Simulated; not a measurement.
## One crystal, many levels of theory: WS2/WSe2 (heterobilayer)

Aim: the gap of WS2/WSe2 (heterobilayer) at several levels of theory on one structure, with the time that each takes.

Method: density functionals, hybrids and G0W0, plane waves, PAW.

## (1) Set-up

The cell holds 6 atoms: 2 W, 2 S and 2 Se. Cell: a = 3.217 Å, b = 3.217 Å, c = 42.200 Å, α = 90.0°, β = 90.0°, γ = 120.0°. Regions: layer 1 (WS2), 3 atoms (1 W and 2 S); layer 2 (WSe2), 3 atoms (1 W and 2 Se). Vacuum lies along c.

The structure was relaxed with PBE-D3(BJ). At the settings of the band run the largest force is still 0.13 eV/Å. The runs that relaxed it are not among those shown. Spin-orbit coupling is left out unless a step names it. The default PAW set here is soft_1. Its files were made with PBE. The Coulomb interaction is cut off across the vacuum.

## (2) PBE on the 9×9×1 mesh

Levels along a band path and on the mesh show where this functional puts the band edges.

This step: DFT, PBE, plane waves, PAW.

input.yaml reads:

```yaml
crystal:
  lattice:
    - [3.2170112276, 0.0, 0.0]
    - [-1.6085056138, 2.7860134473, 0.0]
    - [0.0, 0.0, 42.2]
  atoms:
    - { symbol: W, position: [0.3333333333, 0.6666666667, 0.4241978295] }
    - { symbol: S, position: [0.6666666667, 0.3333333333, 0.4610241516] }
    - { symbol: S, position: [0.6666666667, 0.3333333333, 0.3873417109] }
    - { symbol: W, position: [0.6666666667, 0.3333333333, 0.5721357674] }
    - { symbol: Se, position: [0.3333333333, 0.6666666667, 0.6126582891] }
    - { symbol: Se, position: [0.3333333333, 0.6666666667, 0.5316346086] }
  periodic: [true, true, false]
kpoints:
  mp_grid: { grid: [9, 9, 1] }
  band_path:
    path:
      - [0, 0, 0]
      - [0.5, 0, 0]
      - [0.3333333333333, 0.3333333333333, 0]
      - [0, 0, 0]
    npoints: 10
hamiltonian:
  xc: pbe
  pseudopotentials: { kind: paw, paw: { folder: "./paw" } }
scf:
  occupations: { method: fermi_dirac, width: 0.02 }
  n_extra_bands: 6
output:
  eigenvalues: true
  forces: true
  stress: true
  write_density: true
  write_potential: true
  elf: true
  volumetric_format: npy
```

Started as:

```console
dft run input.yaml --threads 3 --pin off --max-ram 92160MiB --backend cuda --events-out ev --progress --plain --runs-dir out --devices 1 --max-vram 13GiB
```

Numbers of over 12 decimals in the logs are rounded to 6 here.

Output:

```text
scf.n_extra_bands = 6 over 36 filled bands (N_el = 72.0): the run solves 42 bands
GPUs: using 1 of 1 available (devices: 1).
Engine: dft, x86_64-unknown-linux-gnu
Pseudopotentials: kind: paw
Pseudopotential: W, paw, valence charge 14, recommended cutoff 420 eV (normal), <dir>
Pseudopotential: S, paw, valence charge 6, recommended cutoff 420 eV (normal), <dir>
Pseudopotential: Se, paw, valence charge 16, recommended cutoff 420 eV (normal), <dir>
Functional definition: PBE
  parameter kappa = 0.804
  parameter beta = 0.066725
  exchange = pbe_x(kappa = kappa, mu = beta*pi^2/3)
  correlation = pbe_c(beta = beta)
device memory: the entry about to start is reckoned to put 6.1 GiB on a device that reports 52.6 GiB free (of which the cap on the GPU budget leaves the run 13.0 GiB)
GPU FFT provider: cuFFT
GPU libraries: cuBLAS 13.8.2, cuFFT 12.4.0, cuSOLVER 12.3.4
Crystal: 6 atoms, lattice volume = 378.223 Å³
Basis set: ecut = 420 eV, 7521 PW (Γ), exchange–correlation on 48×48×576 points (8 copies of the dense FFT grid, shifted against one another)
Bands: 42, of which v1, the nominal top of the filled ones, is band 36 counted from 1 (35 counted from 0)
Symmetry: 6 space group operations
Space group: P3m1 (ITA 156), of the structure as read, at distance tolerance 7.2e-5 Å
k-points: 12 of 81 (time reversal used)
Non-local potential: W, projectors of the file, l = 0: 3, l = 1: 2, l = 2: 2, l = 3: 1
Non-local potential: S, projectors of the file, l = 0: 2, l = 1: 2, l = 2: 1
Non-local potential: Se, projectors of the file, l = 0: 2, l = 1: 2, l = 2: 3, l = 3: 1
PAW form: soft (Blöchl's): semilocal exchange-correlation on the pseudo side does not see the compensation charge
PAW one-centre angular grid: W, 590 points (default); XC on 64 Gauss nodes
PAW one-centre angular grid: S, 110 points (default); XC on 64 Gauss nodes
PAW one-centre angular grid: Se, 590 points (default); XC on 64 Gauss nodes
Initial wavefunctions: pseudopotential atomic-orbital guess
GPU buffer pool allocated for 165888 grid points (all kernels)
GPU transforms: local potential and band sums: pruned to the plane-wave sphere, on 24×24×288
Functional: x = pbe(κ = 0.804, μ = 0.219515), c = pbe(β = 0.066725)
SCF iter   1: F=—  HF=-33518.868756 eV  |F-HF|=—  |Δ(HF+E_count)|=         —  Δρ=2.25e-2  dr2=2.67e0  ethr=3.10e-3  ⟨swp⟩=15.3  Hψ=3270  notcnv=0
preconditioner: auto → Resta (q_TF=auto, 2.069 Å⁻¹)  ε∞=2.9  [insulator: Δε(μ)=1.177 eV  Ē_g=8.419 eV  σ=0.020 eV  W_gap=1.00  n_scr=26 (ndim 8)  ℏωp=11.5 eV  f_vac=0.687  D(μ)=0.00/eV (n_scr^D=0)  ε∞_Penn≈2.9  vacuum switching on, ρ_ref=5.1e-3 e/Å³]
SCF iter   2: F=—  HF=-33518.255573 eV  |F-HF|=—  |Δ(HF+E_count)|=   6.13e-1  Δρ=1.09e-2  dr2=6.29e-1  ethr=3.10e-3  ⟨swp⟩=3.4  Hψ=967  notcnv=0  defer=19
SCF iter   3: F=—  HF=-33518.179593 eV  |F-HF|=—  |Δ(HF+E_count)|=   7.60e-2  Δρ=6.05e-3  dr2=2.61e-1  ethr=8.74e-4  ⟨swp⟩=3.9  Hψ=1280  notcnv=0  defer=19
SCF iter   4: F=—  HF=-33518.149442 eV  |F-HF|=—  |Δ(HF+E_count)|=   3.02e-2  Δρ=2.04e-3  dr2=3.11e-2  ethr=3.62e-4  ⟨swp⟩=4.4  Hψ=1110  notcnv=0  defer=19
SCF iter   5: F=—  HF=-33518.149677 eV  |F-HF|=—  |Δ(HF+E_count)|=   2.35e-4  Δρ=1.17e-3  dr2=3.26e-2  ethr=4.32e-5  ⟨swp⟩=5.7  Hψ=1102  notcnv=0  defer=17
SCF iter   6: F=—  HF=-33518.147648 eV  |F-HF|=—  |Δ(HF+E_count)|=   2.03e-3  Δρ=6.55e-4  dr2=6.18e-3  ethr=4.32e-5  ⟨swp⟩=3.5  Hψ=743  notcnv=0  defer=17
SCF iter   7: F=—  HF=-33518.147163 eV  |F-HF|=—  |Δ(HF+E_count)|=   4.85e-4  Δρ=1.96e-4  dr2=3.89e-4  ethr=8.58e-6  ⟨swp⟩=2.8  Hψ=777  notcnv=0  defer=17
SCF iter   8: F=—  HF=-33518.147154 eV  |F-HF|=—  |Δ(HF+E_count)|=   9.29e-6  Δρ=1.22e-4  dr2=2.52e-4  ethr=5.40e-7  ⟨swp⟩=3.2  Hψ=1000  notcnv=0  defer=17
SCF iter   9: F=—  HF=-33518.147148 eV  |F-HF|=—  |Δ(HF+E_count)|=   5.15e-6  Δρ=6.02e-5  dr2=2.44e-5  ethr=3.50e-7  ⟨swp⟩=2.7  Hψ=716  notcnv=0  defer=17
SCF iter  10: F=—  HF=-33518.147519 eV  |F-HF|=—  |Δ(HF+E_count)|=   3.71e-4  Δρ=1.81e-5  dr2=1.58e-6  ethr=3.39e-8  ⟨swp⟩=3.5  Hψ=873  notcnv=0  defer=17
SCF iter  11: F=—  HF=-33518.147520 eV  |F-HF|=—  |Δ(HF+E_count)|=   9.18e-7  Δρ=4.73e-6  dr2=1.66e-7  ethr=2.20e-9  ⟨swp⟩=3.2  Hψ=1082  notcnv=0  defer=17
SCF iter  12: F=-33518.147520 eV  HF=-33518.147520 eV  |F-HF|=2.19e-8  |Δ(HF+E_count)|=   1.08e-7  Δρ=2.30e-6  dr2=4.42e-8  ethr=1.39e-10  ⟨swp⟩=29.3  Hψ=6301  notcnv=0
SCF 1 converged in 12 iterations: F = -33518.147520 eV  dr2 = 4.42e-8
[...]
device memory: the entry about to start is reckoned to put 4.0 GiB on a device that reports 49.1 GiB free (of which the cap on the GPU budget leaves the run 13.0 GiB)
NSCF: frozen V_eff on 31 k-points
WARN: The output density's exchange-correlation potential varies sharply where the density is thin. Do not read a vacuum level from v_tot or v_xc, or from such a field of the output density. On a cell that repeats whose density bears no net charge and no dipole along the vacuum's axis use v_es (v_loc + v_h of the components); under efield.dipole_correction with no amplitude use v_es + v_field, which holds any externa [...]
SCF converged after 12 iterations
Free energy (F): -33518.147520 eV
Harris-Foulkes:  -33518.147520 eV  (|F-HF|=2.19e-8)
Internal energy: -33518.147520 eV  (E = F + TS)
E sigma→0 (E₀):  -33518.147520 eV
Fermi energy:    -4.549324 eV
--- Per-component energies (eV) ---
  E_band       = -2278.251128
  E_kinetic    = 1279.280407
  E_local      = -361739.617344  (includes V_loc(G=0)·N_el)
  E_nonlocal   = -690.163019
  E_hartree    = 180201.035025
  E_xc         = -884.957062
  E_vxc        = -811.127674  (∫ρ·V_xc dr)
  E_paw        = -22632.053569  (= ΣΔE_a)
  E_vpaw       = -718.672193  (= ΣTr[D̂ρ^β])
  E_aug_tail   = -0.000422  (compensation charges beyond the density's cutoff)
  E_ewald      = 170948.328462
  E_smearing   = -0.000000  (= −TS)
  E_closure    = 0.000000  (closes the sum)
  Σ components = -33518.147520   (vs F -33518.147520, Δ=0.00e0)
--- Forces (eV/Å), atoms counted from 1 ---
  atom   1  W      0.00000000     0.00000000    -0.09008427
  atom   2  S      0.00000000    -0.00000000    -0.02311435
  atom   3  S      0.00000000     0.00000000    -0.11300579
  atom   4  W      0.00000000    -0.00000000     0.07473365
  atom   5  Se     0.00000000     0.00000000     0.13216620
  atom   6  Se     0.00000000     0.00000000     0.01930608
  max |Σ_I F_I| component: 1.52e-6 eV/Å
--- 2D stress c σ (N/m, compression-positive) ---
        4.305575      -0.000000       0.000000
        0.000000       4.305575       0.000000
        0.000000       0.000000       0.000000
  P = ½ c Tr σ = 4.3056 N/m
--- Band table (eV; the first three rows and the last of 12) ---
  k-point 0: bands = [... 32 lower, -5.9986, -5.9986, -5.8489, -5.1046, -2.9244, -2.9244, -2.7338, -2.7338, ... 2 higher]
  k-point 1: bands = [... 32 lower, -6.3262, -6.1223, -5.8706, -5.3737, -3.0607, -2.9984, -2.9049, -2.5716, ... 2 higher]
  k-point 2: bands = [... 32 lower, -6.6339, -6.4865, -6.3225, -5.9874, -3.4385, -3.1895, -3.0298, -2.6923, ... 2 higher]
  k-point 11: bands = [... 32 lower, -7.9150, -7.5714, -5.7534, -5.0388, -4.0602, -3.0599, -2.7233, -2.0399, ... 2 higher]
```

Elapsed: 16 s, on 1 × NVIDIA H100 80GB HBM3 (shared by 6 runs) with 3 threads of AMD EPYC 7R13 (Zen 3), shared host; peak memory 1.1 GiB.

In the SCF lines HF is the Harris–Foulkes energy and dr2 the Hartree energy of the density residual, in eV; the loop may stop once dr2 is under the threshold and the program's other checks hold. Hψ counts applications of the Hamiltonian.

Numbers from this step:

| Quantity | Value |
| --- | --- |
| filled bands | 36 |
| gap | 0.9786 eV |
| valence top at | K |
| conduction bottom at | K |
| least direct gap | 0.9786 eV |
| cell height | 42.2 Å |
| thickness between outer atoms | 9.508 Å |
| ionisation potential (top face) | 4.991 eV |
| electron affinity (top face) | 4.012 eV |

Over mesh and path the gap is 0.979 eV, direct, at k = (0.333, 0.333, 0.000). The program's warnings for this run: xc potential rough in thin density.

## (3) PBE+SOC on the 9×9×1 mesh

This run has two-component orbitals with spin-orbit coupling.

This step: DFT, PBE with spin-orbit coupling, plane waves, PAW.

input.yaml, as its differences from that of step 2:

```diff
@@ -16,14 +16,13 @@
   band_path:
-    path:
-      - [0, 0, 0]
-      - [0.5, 0, 0]
-      - [0.3333333333333, 0.3333333333333, 0]
-      - [0, 0, 0]
-    npoints: 10
+    path: [[0.0, 0.0, 0.0], [0.5, 0.0, 0.0], [0.3333333333, 0.3333333333, 0.0]]
+    npoints: 1
 hamiltonian:
   xc: pbe
-  pseudopotentials: { kind: paw, paw: { folder: "./paw" } }
+  pseudopotentials: { kind: paw_fr, paw: { folder: "./paw" } }
 scf:
   occupations: { method: fermi_dirac, width: 0.02 }
-  n_extra_bands: 6
+  n_extra_bands: 12
+magnetization:
+  noncollinear: true
+  spin_orbit: true
 output:
@@ -32,5 +31 @@
   stress: true
-  write_density: true
-  write_potential: true
-  elf: true
-  volumetric_format: npy
```

Output:

```text
[...]
GPUs: using 1 of 1 available (devices: 1).
[...]
non-collinear run that drives no moment, with spin-orbit: no starting moment large enough to seed its density (crystal.atoms[].spin), no starting occupations that ask for one, no magnetisation constraint and no magnetic field, so the semilocal B_xc is pinned to zero
[...]
GPU FFT provider: cuFFT
GPU libraries: cuBLAS 13.8.2, cuFFT 12.4.0, cuSOLVER 12.3.4
Crystal: 6 atoms, lattice volume = 378.223 Å³
Basis set: ecut = 420 eV, 7521 PW (Γ), exchange–correlation on 48×48×576 points (8 copies of the dense FFT grid, shifted against one another)
Bands: 84, of which v1, the nominal top of the filled ones, is band 72 counted from 1 (71 counted from 0)
Symmetry: 6 space group operations + 6 with time reversal
[...]
k-points: 12 of 81 (time reversal used)
[...]
atom   2  S      0.00000000    -0.00000000    -0.01992789
  atom   3  S      0.00000000     0.00000000    -0.11456820
  atom   4  W      0.00000000    -0.00000000     0.07504176
  atom   5  Se     0.00000000     0.00000000     0.14351536
  atom   6  Se     0.00000000     0.00000000     0.00619833
  max |Σ_I F_I| component: 1.56e-5 eV/Å
--- 2D stress c σ (N/m, compression-positive) ---
        4.281136       0.000000       0.000000
        0.000000       4.281136       0.000000
        0.000000       0.000000       0.000000
  P = ½ c Tr σ = 4.2811 N/m
--- Band table (eV; the first three rows and the last of 12) ---
  k-point 0: bands = [... 68 lower, -5.7393, -5.7393, -5.0557, -5.0557, -2.9934, -2.9934, -2.9476, -2.9476, ... 8 higher]
  k-point 1: bands = [... 68 lower, -5.8299, -5.7818, -5.3529, -5.3047, -3.1966, -3.1542, -2.9555, -2.9242, ... 8 higher]
  k-point 2: bands = [... 68 lower, -6.2971, -6.2894, -5.9250, -5.9225, -3.4989, -3.4845, -3.1797, -3.1665, ... 8 higher]
  k-point 11: bands = [... 68 lower, -5.9567, -5.5303, -5.2306, -4.8205, -4.0848, -4.0603, -3.1798, -3.0678, ... 8 higher]
[key lines of the parts left out:]
SCF converged after 12 iterations
Magnetization: |M| = 0.0000 μB,  M = (+0.0000, +0.0000, +0.0000) μB
Free energy (F): -33567.721243 eV
Fermi energy:    -4.455240 eV
```

Wall time 22 s (1 × NVIDIA H100 80GB HBM3 (shared by 6 runs) with 3 threads); peak memory 1.2 GiB.

Numbers from this step:

* gap: 0.7357 eV
* valence top at: K
* conduction bottom at: K
* least direct gap: 0.7357 eV
* cell height: 42.2 Å
* thickness between outer atoms: 9.508 Å
* ionisation potential (top face): 4.770 eV
* electron affinity (top face): 4.034 eV

Over mesh and listed points the gap is 0.736 eV, direct, at k = (0.333, 0.333, 0.000). PBE+SOC against PBE: 0.736 − 0.979 = −0.243 eV, with the same mesh, set of files (read in its fully relativistic form for the spin-orbit run) and cutoff, and both edges at the same k points. The spin-orbit run sees mesh and listed points alone, so its gap is an upper bound: the coupling can move an edge off these points, the more so as this crystal has no centre of inversion, and the change over the zone, its sign included where it is small, is not known.

## (4) HSE06 on the 9×9×1 mesh

HSE06 mixes in a quarter of exact exchange at short range.

This step: DFT, HSE06, plane waves, PAW.

input.yaml, as its differences from that of step 3:

```diff
@@ -19,13 +19,8 @@
 hamiltonian:
-  xc: pbe
-  pseudopotentials: { kind: paw_fr, paw: { folder: "./paw" } }
+  xc: hse06
+  pseudopotentials: { kind: paw, paw: { folder: "./paw" } }
 scf:
-  occupations: { method: fermi_dirac, width: 0.02 }
-  n_extra_bands: 12
-magnetization:
-  noncollinear: true
-  spin_orbit: true
+  occupations: { method: fixed }
+  n_extra_bands: 6
 output:
   eigenvalues: true
-  forces: true
-  stress: true
```

Output:

```text
[...]
GPUs: using 1 of 1 available (devices: 1).
[...]
davidson cushion auto → on  (no smearing: the cushion is to keep the highest requested band from converging to the state above it; pin scf.eigensolver.cushion to override)
[...]
GPU FFT provider: cuFFT
GPU libraries: cuBLAS 13.8.2, cuFFT 12.4.0, cuSOLVER 12.3.4
Crystal: 6 atoms, lattice volume = 378.223 Å³
Basis set: ecut = 420 eV, 7521 PW (Γ)
[...]
k-point 0: bands = [... 32 lower, -6.5014, -6.5014, -6.3112, -5.5024, -2.6315, -2.6315, -2.4739, -2.4739, ... 2 higher]
  k-point 1: bands = [... 32 lower, -6.8690, -6.6773, -6.3505, -5.8032, -2.8182, -2.7187, -2.6667, -2.2410, ... 2 higher]
  k-point 2: bands = [... 32 lower, -7.2737, -7.1118, -6.8627, -6.4888, -3.2522, -2.9795, -2.8066, -2.3878, ... 2 higher]
  k-point 11: bands = [... 32 lower, -8.7486, -8.3182, -6.1690, -5.4107, -4.0245, -2.9093, -2.4426, -1.6718, ... 2 higher]
  the weakly bound empty levels are not read free of the cell's end (exact_exchange)
[key lines of the parts left out:]
Free energy (F): -33524.030573 eV
Fermi energy:    -5.410714 eV
```

Wall time 87 s (1 × NVIDIA H100 80GB HBM3 (shared by 6 runs) with 3 threads); peak memory 2 GiB.

This step gave:

| Property | Result |
| --- | --- |
| gap | 1.386 eV |
| valence top at | K |
| conduction bottom at | K |
| least direct gap | 1.386 eV |
| ionisation potential (top face) | 5.381 eV |
| electron affinity (top face) | 3.995 eV |
| exact-exchange fraction | 0.25 |

Over mesh and listed points the gap is 1.386 eV, direct, at k = (0.333, 0.333, 0.000). HSE06 against PBE: 1.386 − 0.979 = +0.407 eV, with the same mesh, files and cutoff, and both edges at the same k points. The program's warnings for this run: metallic iterate.

## (5) G0W0@PBE, 9×9×1 mesh, 733 empty bands, screening to 90 eV

G0W0 replaces the xc potential by a self-energy built once from the orbitals of the start. Levels are corrected in the window of bands that the input names, at points of the mesh.

This step: G0W0 on PBE, plane waves, PAW.

input.yaml, as its differences from that of step 4:

```diff
@@ -15,7 +15,4 @@
   mp_grid: { grid: [9, 9, 1] }
-  band_path:
-    path: [[0.0, 0.0, 0.0], [0.5, 0.0, 0.0], [0.3333333333, 0.3333333333, 0.0]]
-    npoints: 1
 hamiltonian:
-  xc: hse06
+  xc: pbe
   pseudopotentials: { kind: paw, paw: { folder: "./paw" } }
@@ -23,4 +20,8 @@
   occupations: { method: fixed }
-  n_extra_bands: 6
-output:
-  eigenvalues: true
+  convergence: { dr2_threshold: 1.0e-10 }
+gw:
+  n_empty_bands: 733
+  ecut_chi: 90.0
+  qp_bands: [v2, c2]
+  qp_kpoints: band_edges
+  screening: { model: contour_deformation }
```

Output:

```text
GPUs: using 1 of 1 available (devices: 1).
[...]
GPU FFT provider: cuFFT
GPU libraries: cuBLAS 13.8.2, cuFFT 12.4.0, cuSOLVER 12.3.4
Crystal: 6 atoms, lattice volume = 378.223 Å³
Basis set: ecut = 420 eV, 7521 PW (Γ)
Bands: 44, of which v1, the nominal top of the filled ones, is band 36 counted from 1 (35 counted from 0)
Symmetry: 6 space group operations
[...]
k-points: 12 of 81 (time reversal used)
[...]
1    38     -2.9981   -13.7672    -4.0175   -18.2758  0.7418    -2.5010    -2.5070  root
[...]
11    35     -5.7531   -18.7374     0.3966   -18.1539  0.7429    -5.9406    -5.9400  root
    11    36     -5.0387   -18.3548     0.4523   -17.6839  0.7455    -5.2581    -5.2574  root
    11    37     -4.0599   -15.7758    -3.4820   -19.7055  0.7423    -3.6083    -3.6122  root
    11    38     -3.0597   -15.7499    -3.7944   -19.9659  0.7396    -2.6344    -2.6381  root
[key lines of the parts left out:]
SCF converged after 17 iterations
Free energy (F): -33518.147569 eV
Fermi energy:    -5.038652 eV
```

Run time: 2.3 min. Hardware: 1 × NVIDIA H100 80GB HBM3 (shared by 6 runs) with 3 threads; peak memory 3.8 GiB; 2.7 min of CPU time.

This step gave:

- bands summed: 769
- plane waves in the screening matrix: 791
- G0W0 gap over the corrected points: 1.645 eV
- k of the valence top: 0.3333, 0.3333, 0
- k of the conduction bottom: 0.3333, 0.3333, 0
- starting gap on the mesh: 0.9788 eV
- Z at the valence top: 0.7455
- Z at the conduction bottom: 0.7423
- least direct G0W0 gap over the corrected points: 1.645 eV

Over 9 of 12 irreducible mesh points the G0W0 gap is 1.645 eV, direct, at k = (0.333, 0.333, 0.000). The PBE gap of this run on the mesh is 0.979 eV. The two states that bound the G0W0 gap lie that far apart at the start, so the correction of the gap is 1.645 − 0.979 = +0.666 eV.

(Part 1 of 2 ends here.)

[Paths, hosts, dates, memory and timing lines, banners, echoed tables and standing remarks are left out of the program output.]

[Logs are printed without paths, hosts, clocks, repeated set-up lines and the standing remarks that a program may print on its own settings, such as how far it seeks lower states.]

[Runs of the session that timed out or met a known fault of the program may be left out.]

[Cells called generated may have been cut or substituted from an entry of the Crystallography Open Database or the Materials Project.]

[Hosts, paths, dates, database ids (printed as entryN), source tags and the programs' standing remarks are cut or masked in the printed files.]
